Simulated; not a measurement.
# KCaF3 (001), CaF2 faces on V(100): work function and capacitance

Aim: how a film of KCaF3 (001), CaF2 faces changes the work function of V(100), and how thick it looks to a field.

Calculated with an electronic-structure code; plane-wave DFT, PBE-D3(BJ), built-in PAW.

Most raw output is cut from this account.

## (1) The structure

The cell holds 10 atoms: 10 V. Cell: a = 4.380 Å, b = 4.380 Å, c = 23.919 Å, α = 90.0°, β = 90.0°, γ = 90.0°. Vacuum lies along c.

As a file:

```cif
data_structure
_symmetry_space_group_name_H-M 'P 1'
_symmetry_Int_Tables_number 1
_cell_length_a 4.3800
_cell_length_b 4.3800
_cell_length_c 23.9194
_cell_angle_alpha 90.000
_cell_angle_beta 90.000
_cell_angle_gamma 90.000
_cell_volume 458.88
loop_
_atom_site_label
_atom_site_type_symbol
_atom_site_fract_x
_atom_site_fract_y
_atom_site_fract_z
_atom_site_occupancy
V1 V 0.00000 0.00000 0.37626 1
V2 V 0.50000 0.50000 0.37626 1
V3 V 0.00000 0.50000 0.43813 1
V4 V 0.50000 0.00000 0.43813 1
V5 V 0.00000 0.00000 0.50000 1
V6 V 0.50000 0.50000 0.50000 1
V7 V 0.00000 0.50000 0.56187 1
V8 V 0.50000 0.00000 0.56187 1
V9 V 0.00000 0.00000 0.62374 1
V10 V 0.50000 0.50000 0.62374 1
```

## (2) The bare metal

The metal alone, strained to the film's lattice, gives the work function from which the change is counted. The dipole correction removes the false field that a one-sided slab makes across the periodic vacuum, so each face gets a flat vacuum level of its own.

input.yaml reads:

```yaml
crystal:
  lattice:
    - [4.38, 0.0, 0.0]
    - [0.0, 4.38, 0.0]
    - [0.0, 0.0, 23.9193661255]
  atoms:
    - { symbol: V, position: [0.0, 0.0, 0.3762641515] }
    - { symbol: V, position: [0.5, 0.5, 0.3762641515] }
    - { symbol: V, position: [0.0, 0.5, 0.4381320758] }
    - { symbol: V, position: [0.5, 0.0, 0.4381320758] }
    - { symbol: V, position: [0.0, 0.0, 0.5] }
    - { symbol: V, position: [0.5, 0.5, 0.5] }
    - { symbol: V, position: [0.0, 0.5, 0.5618679242] }
    - { symbol: V, position: [0.5, 0.0, 0.5618679242] }
    - { symbol: V, position: [0.0, 0.0, 0.6237358485] }
    - { symbol: V, position: [0.5, 0.5, 0.6237358485] }
kpoints:
  mp_grid: { grid: [8, 8, 1] }
hamiltonian:
  xc: pbe
  dispersion: d3bj
scf:
  occupations: { method: fermi_dirac, width: 0.1 }
  convergence: { dr2_threshold: 1.0e-09 }
efield:
  axis: 3
  dipole_correction: true
  ramp_position: 0.97
  ramp_width: 0.06
relax:
  f_tol: 0.01
  max_steps: 90
  constraints: [{ sites: [0, 1, 2, 3] }]
output:
  write_potential: true
  write_density: true
  volumetric_format: npy
```

Launch:

```bash
$ dft run input.yaml --threads 4 --pin off --max-ram 12288MiB --backend cpu --events-out ev --progress --plain --runs-dir out
```

The job ended after 79 s (4 threads of Arm Neoverse V1, shared host; peak memory 1.1 GiB; 5.2 min of CPU time).

This run has no spin polarisation, although V can carry a moment.

Relaxation path:

```csv
step,energy less that of the first step (eV),largest force component (eV/Å)
1,0.0000,1.5974
2,-0.4553,0.6144
3,-0.5575,0.1261
4,-0.5618,0.0163
5,-0.5618,0.0015
```

The run keeps the 16 symmetry operations that it works with, so distortions that break them were not tested.

The atoms that moved most (Å):

```
atom     dx     dy      dz  length
 V10  0.000  0.000  -0.361   0.361
  V9  0.000  0.000  -0.361   0.361
  V6  0.000  0.000  -0.093   0.093
  V5  0.000  0.000  -0.093   0.093
  V8  0.000  0.000  -0.083   0.083
  V7  0.000  0.000  -0.083   0.083
```

This step gave:

| Quantity | Value |
| --- | --- |
| energy at zero smearing | -29122.3718 eV |
| work function, upper face | 3.686 eV |
| work function, lower face | 3.735 eV |
| dipole along the normal | 0.005161 e·Å |
| step between the vacuum levels | -0.04866 eV |

Running mean over 1.48 and then 4.38 Å of the planar mean; the ramp of the sawtooth is left out. Electron's electrostatic potential energy less the Fermi level against z:

```
z (Å)  electron's electrostatic potential energy less the Fermi level (eV)
  3.0                                                                 3.73
  3.5                                                                 3.73
  4.0                                                                 3.72
  4.5                                                                 3.70
  5.0                                                                 3.63
  5.5                                                                 3.44
  6.0                                                                 2.94
  6.5                                                                 2.04
  7.0                                                                0.848
  7.5                                                               -0.435
  8.0                                                                -1.72
  8.5                                                                -3.02
  9.0                                                                -4.34
  9.5                                                                -5.61
 10.0                                                                -6.69
 10.5                                                                -7.38
 11.0                                                                -7.70
 11.5                                                                -7.90
 12.0                                                                -8.11
 12.5                                                                -8.22
 13.0                                                                -7.96
 13.5                                                                -7.22
 14.0                                                                -6.14
 14.5                                                                -4.92
 15.0                                                                -3.67
 15.5                                                                -2.36
 16.0                                                               -0.908
 16.5                                                                0.576
 17.0                                                                 1.91
 17.5                                                                 2.86
 18.0                                                                 3.38
 18.5                                                                 3.59
 19.0                                                                 3.65
 19.5                                                                 3.67
 20.0                                                                 3.68
 20.5                                                                 3.68
```

The relaxation took 5 steps and lowered the energy by 0.56 eV; the largest force on the free atoms ends at 0.0015 eV/Å.

The work function of the upper face is 3.69 eV.

## (3) Film on the metal, relaxed, 18 atoms, units 1

System of this step: 1 unit of KCaF3 (001), CaF2 faces on V(100). The cell holds 18 atoms: 10 V, 2 Ca, 5 F and 1 K. Cell: a = 4.380 Å, b = 4.380 Å, c = 30.504 Å, α = 90.0°, β = 90.0°, γ = 90.0°. Regions: metal, 10 atoms (10 V); film, 8 atoms (2 Ca, 5 F and 1 K). Vacuum lies along c.

The structure is relaxed first, because levels and dipoles at a surface follow the positions of the outer atoms.

input.yaml, the sections that differ from step 2:

```yaml
crystal:
  lattice:
    - [4.38, 0.0, 0.0]
    - [0.0, 4.38, 0.0]
    - [0.0, 0.0, 30.5043661255]
  atoms:
    - { symbol: V, position: [0.0, 0.0, 0.2950397318] }
    - { symbol: V, position: [0.5, 0.5, 0.2950397318] }
    - { symbol: V, position: [0.0, 0.5, 0.3435521816] }
    - { symbol: V, position: [0.5, 0.0, 0.3435521816] }
    - { symbol: V, position: [0.0, 0.0, 0.3920646315] }
    - { symbol: V, position: [0.5, 0.5, 0.3920646315] }
    - { symbol: V, position: [0.0, 0.5, 0.4405770813] }
    - { symbol: V, position: [0.5, 0.0, 0.4405770813] }
    - { symbol: V, position: [0.0, 0.0, 0.4890895311] }
    - { symbol: V, position: [0.5, 0.5, 0.4890895311] }
    - { symbol: Ca, position: [0.5, 0.0, 0.5613742654] }
    - { symbol: F, position: [0.0, 0.0, 0.5613742654] }
    - { symbol: F, position: [0.5, 0.5, 0.5613742654] }
    - { symbol: K, position: [0.0, 0.5, 0.6331672668] }
    - { symbol: F, position: [0.5, 0.0, 0.6331672668] }
    - { symbol: Ca, position: [0.5, 0.0, 0.7049602682] }
    - { symbol: F, position: [0.0, 0.0, 0.7049602682] }
    - { symbol: F, position: [0.5, 0.5, 0.7049602682] }
# kpoints, hamiltonian, scf, efield, relax, output: as in step 2
```

Run time: 7.5 min. Hardware: 4 threads; peak memory 2 GiB.

Relaxation path:

```csv
step,energy less that of the first step (eV),largest force component (eV/Å)
1,0.0000,1.7457
2,-0.5160,0.5796
3,-0.6337,0.2041
4,-0.6455,0.0721
5,-0.6473,0.0278
6,-0.6478,0.0302
7,-0.6485,0.0318
8,-0.6488,0.0238
9,-0.6489,0.0040
```

The run keeps the 8 symmetry operations that it works with, so distortions that break them were not tested.

The atoms that moved most (Å):

```
atom     dx     dy      dz  length
 F13  0.000  0.000  -0.358   0.358
 F12  0.000  0.000  -0.358   0.358
  V9  0.000  0.000  -0.357   0.357
 V10  0.000  0.000  -0.357   0.357
 F18  0.000  0.000  -0.332   0.332
 F17  0.000  0.000  -0.332   0.332
Ca11  0.000  0.000  -0.254   0.254
 F15  0.000  0.000  -0.224   0.224
```

Final coordinates:

```cif
data_structure
_symmetry_space_group_name_H-M 'P 1'
_symmetry_Int_Tables_number 1
_cell_length_a 4.3800
_cell_length_b 4.3800
_cell_length_c 30.5044
_cell_angle_alpha 90.000
_cell_angle_beta 90.000
_cell_angle_gamma 90.000
_cell_volume 585.21
loop_
_atom_site_label
_atom_site_type_symbol
_atom_site_fract_x
_atom_site_fract_y
_atom_site_fract_z
_atom_site_occupancy
V1 V 0.00000 0.00000 0.29504 1
V2 V 0.50000 0.50000 0.29504 1
V3 V 0.00000 0.50000 0.34355 1
V4 V 0.50000 0.00000 0.34355 1
V5 V 0.00000 0.00000 0.38866 1
V6 V 0.50000 0.50000 0.38866 1
V7 V 0.00000 0.50000 0.43767 1
V8 V 0.50000 0.00000 0.43956 1
V9 V 0.00000 0.00000 0.47739 1
V10 V 0.50000 0.50000 0.47739 1
Ca11 Ca 0.50000 0.00000 0.55304 1
F12 F 0.00000 0.00000 0.54965 1
F13 F 0.50000 0.50000 0.54965 1
K14 K 0.00000 0.50000 0.62912 1
F15 F 0.50000 0.00000 0.62582 1
Ca16 Ca 0.50000 0.00000 0.69780 1
F17 F 0.00000 0.00000 0.69406 1
F18 F 0.50000 0.50000 0.69406 1
```

Numbers from this step:

* energy at zero smearing: -38351.8596 eV
* work function, upper face: 1.637 eV
* work function, lower face: 3.741 eV
* dipole along the normal: 0.2231 e·Å
* step between the vacuum levels: -2.104 eV

Running mean over 1.48 and then 4.38 Å of the planar mean; the ramp of the sawtooth is left out. Table of electron's electrostatic potential energy less the Fermi level by z:

```
z (Å)  electron's electrostatic potential energy less the Fermi level (eV)
  3.5                                                                 3.74
  4.0                                                                 3.73
  4.5                                                                 3.71
  5.0                                                                 3.64
  5.5                                                                 3.45
  6.0                                                                 2.95
  6.5                                                                 2.05
  7.0                                                                0.852
  7.5                                                               -0.433
  8.0                                                                -1.72
  8.5                                                                -3.03
  9.0                                                                -4.36
  9.5                                                                -5.63
 10.0                                                                -6.69
 10.5                                                                -7.36
 11.0                                                                -7.66
 11.5                                                                -7.84
 12.0                                                                -8.06
 12.5                                                                -8.18
 13.0                                                                -7.96
 13.5                                                                -7.38
 14.0                                                                -6.84
 14.5                                                                -6.66
 15.0                                                                -6.64
 15.5                                                                -6.31
 16.0                                                                -5.56
 16.5                                                                -4.86
 17.0                                                                -4.49
 17.5                                                                -4.46
 18.0                                                                -4.52
 18.5                                                                -4.56
 19.0                                                                -4.57
 19.5                                                                -4.58
 20.0                                                                -4.54
 20.5                                                                -4.33
 21.0                                                                -3.82
 21.5                                                                -3.09
 22.0                                                                -2.43
 22.5                                                                -1.89
 23.0                                                                -1.16
 23.5                                                               -0.184
 24.0                                                                0.722
 24.5                                                                 1.23
 25.0                                                                 1.42
 25.5                                                                 1.50
 26.0                                                                 1.55
 26.5                                                                 1.59
 27.0                                                                 1.61
```

The relaxation took 9 steps and lowered the energy by 0.65 eV; the largest force on the free atoms ends at 0.0040 eV/Å.

The work function is now 1.64 eV, -2.05 eV from the bare metal.

## (4) Single point, 18 atoms, units 1, field 0.1 V/Å

A sawtooth potential applies the field, turning back in the middle of the vacuum. With the dipole correction the typed value is the field outside the slab. The induced dipole is small, so the SCF threshold is tight.

input.yaml reads:

```yaml
crystal:
  lattice:
    - [4.38, 0.0, 0.0]
    - [0.0, 4.38, 0.0]
    - [0.0, 0.0, 30.5043661255]
  atoms:
    - { symbol: V, position: [0.0, 0.0, 0.2950397318] }
    - { symbol: V, position: [0.5, 0.5, 0.2950397318] }
    - { symbol: V, position: [0.0, 0.5, 0.3435521816] }
    - { symbol: V, position: [0.5, 0.0, 0.3435521816] }
    - { symbol: V, position: [0.0, 0.0, 0.3886627893] }
    - { symbol: V, position: [0.5, 0.5, 0.3886627893] }
    - { symbol: V, position: [0.0, 0.5, 0.437671593] }
    - { symbol: V, position: [0.5, 0.0, 0.4395574937] }
    - { symbol: V, position: [0.0, 0.0, 0.477394022] }
    - { symbol: V, position: [0.5, 0.5, 0.477394022] }
    - { symbol: Ca, position: [0.5, 0.0, 0.5530432738] }
    - { symbol: F, position: [0.0, 0.0, 0.5496487794] }
    - { symbol: F, position: [0.5, 0.5, 0.5496487794] }
    - { symbol: K, position: [0.0, 0.5, 0.6291167946] }
    - { symbol: F, position: [0.5, 0.0, 0.6258244976] }
    - { symbol: Ca, position: [0.5, 0.0, 0.6977976038] }
    - { symbol: F, position: [0.0, 0.0, 0.6940647358] }
    - { symbol: F, position: [0.5, 0.5, 0.6940647358] }
kpoints:
  mp_grid: { grid: [8, 8, 1] }
hamiltonian:
  xc: pbe
  dispersion: d3bj
scf:
  occupations: { method: fermi_dirac, width: 0.1 }
  convergence: { dr2_threshold: 1.0e-10 }
efield:
  axis: 3
  dipole_correction: true
  ramp_position: 0.97
  ramp_width: 0.06
  amplitude: 0.1
output:
  write_potential: true
  write_density: true
  volumetric_format: npy
```

It took 3 min on 4 threads; peak memory 2.2 GiB; 12 min of CPU time.

This step gave:

* energy at zero smearing: -38351.8922 eV
* dipole along the normal: 0.4229 e·Å

The dipole is 0.423 e·Å.

## (5) Atoms held, 18 atoms, units 1, field -0.1 V/Å

input.yaml: that of step 4 with these lines changed.

```diff
@@ -37,3 +37,3 @@
   ramp_width: 0.06
-  amplitude: 0.1
+  amplitude: -0.1
 output:
```

The job ended after 3.5 min (4 threads; peak memory 2.2 GiB).

Numbers from this step:

```
energy at zero smearing : -38351.8462 eV
dipole along the normal : 0.01795 e·Å
```

The dipole is 0.0180 e·Å.

(Continued in part 2 of 3.)

[Logs are printed without paths, hosts, clocks, repeated set-up lines and the standing remarks that a program may print on its own settings, such as how far it seeks lower states.]

[Hosts, paths, dates, database ids (printed as entryN), source tags and the programs' standing remarks are cut or masked in the printed files.]

[Maps of the electrostatic potential energy from the program leave out the sawtooth potential of an applied field or a dipole correction, so their vacuum need not be flat; planar profiles and work functions include it.]
